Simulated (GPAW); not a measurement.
Computed results, one entry a study.

```
The basis that the transmission of a Si chain with one Se atom in line needs
1.0
     9.00000    0.00000    0.00000
     0.00000    9.00000    0.00000
     0.00000    0.00000   24.18300
Si Se
10 1
Direct
  0.50000 0.50000 0.04549
  0.50000 0.50000 0.13646
  0.50000 0.50000 0.22743
  0.50000 0.50000 0.31841
  0.50000 0.50000 0.40938
  0.50000 0.50000 0.59062
  0.50000 0.50000 0.68159
  0.50000 0.50000 0.77257
  0.50000 0.50000 0.86354
  0.50000 0.50000 0.95451
  0.50000 0.50000 0.50000
# method: GPAW LCAO, PAW setups; Landauer transmission from Green's functions with principal layers (ASE), zero bias (and 1 further level or step)
# program: GPAW 26.7.0
# settings of one run: DZP basis, PBE, grid spacing 0.2 Å, smearing width 0.1 eV, energies (-2, 2, 0.05) eV, broadening 0.0001 eV, 1×1×3 SCF mesh, 17 k-points along the leads, period 6.6 Å, temperature 77 K, bias (0.1, 0.2, 0.5, 1, 1.5, 2) V
# cost: 6 runs, 2 min in all on 1 thread of Arm Neoverse V2, shared host (the runs of this entry)
# notes: The geometry was built from estimated bond lengths and not relaxed, so the numbers describe this model structure. The currents use the zero-bias T(E) throughout, which holds only while the bias is small against the distance to the nearest feature.
# conductance: 2.51 G₀
# transmission at the Fermi level, mean of the spins: 2.51
# thermopower: about 0 (under 1.5 μV/K)
```

[Logs are printed without paths, hosts, clocks, repeated set-up lines and the standing remarks that a program may print on its own settings, such as how far it seeks lower states.]

[Hosts, paths, dates, database ids (printed as entryN), source tags and the programs' standing remarks are cut or masked in the printed files.]
